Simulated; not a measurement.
Records of electronic-structure calculations.

```
! title: The 2H-VSe2 bilayer (2H stacking) between two gates
! method: plane-wave DFT, PBEsol-D3(BJ), built-in PAW (and 1 further level or step)
! program: unnamed code
! settings of one run: cutoff 420 eV, 24×24×1 k-mesh, Fermi-Dirac occupations, smearing width 0.05 eV, collinear spin, 2 layers, stack 2H-VSe2 bilayer (2H stacking), gates two, opposite, displacement field 0, PAW set soft 2, distance from the layer to a gate 4 Å, starting moments -0.02 0.66 -0.02 -0.02 0.66 -0.02 μB
! cost: 9 runs, 39 min in all on 4 threads of Arm Neoverse V1, shared host (the runs of this entry)
! notes: The run is spin-polarised, with a total moment of 1.56 μB a cell (absolute 1.83). The program’s warnings: xc potential rough in thin density. Spin-orbit coupling is left out.
! gap with uncharged gates: none
! electrostatic distance between the gates: 5.94 Å
! geometric distance between the gates: 17.2 Å
! gap at 5.43 V/nm: none
CELL_PARAMETERS angstrom
3.22639 0.00000 0.00000
-1.61319 2.79413 0.00000
0.00000 0.00000 49.30332
ATOMIC_POSITIONS crystal
Se 0.33333 0.66667 0.40667
V 0.00000 0.00000 0.43921
Se 0.33333 0.66667 0.47131
Se 0.00000 0.00000 0.52869
V 0.33333 0.66667 0.56079
Se 0.00000 0.00000 0.59333
```

[Logs are printed without paths, hosts, clocks, repeated set-up lines and the standing remarks that a program may print on its own settings, such as how far it seeks lower states.]

[Hosts, paths, dates, database ids (printed as entryN), source tags and the programs' standing remarks are cut or masked in the printed files.]

[Maps of the electrostatic potential energy from the program leave out the sawtooth potential of an applied field or a dipole correction, so their vacuum need not be flat; planar profiles and work functions include it.]
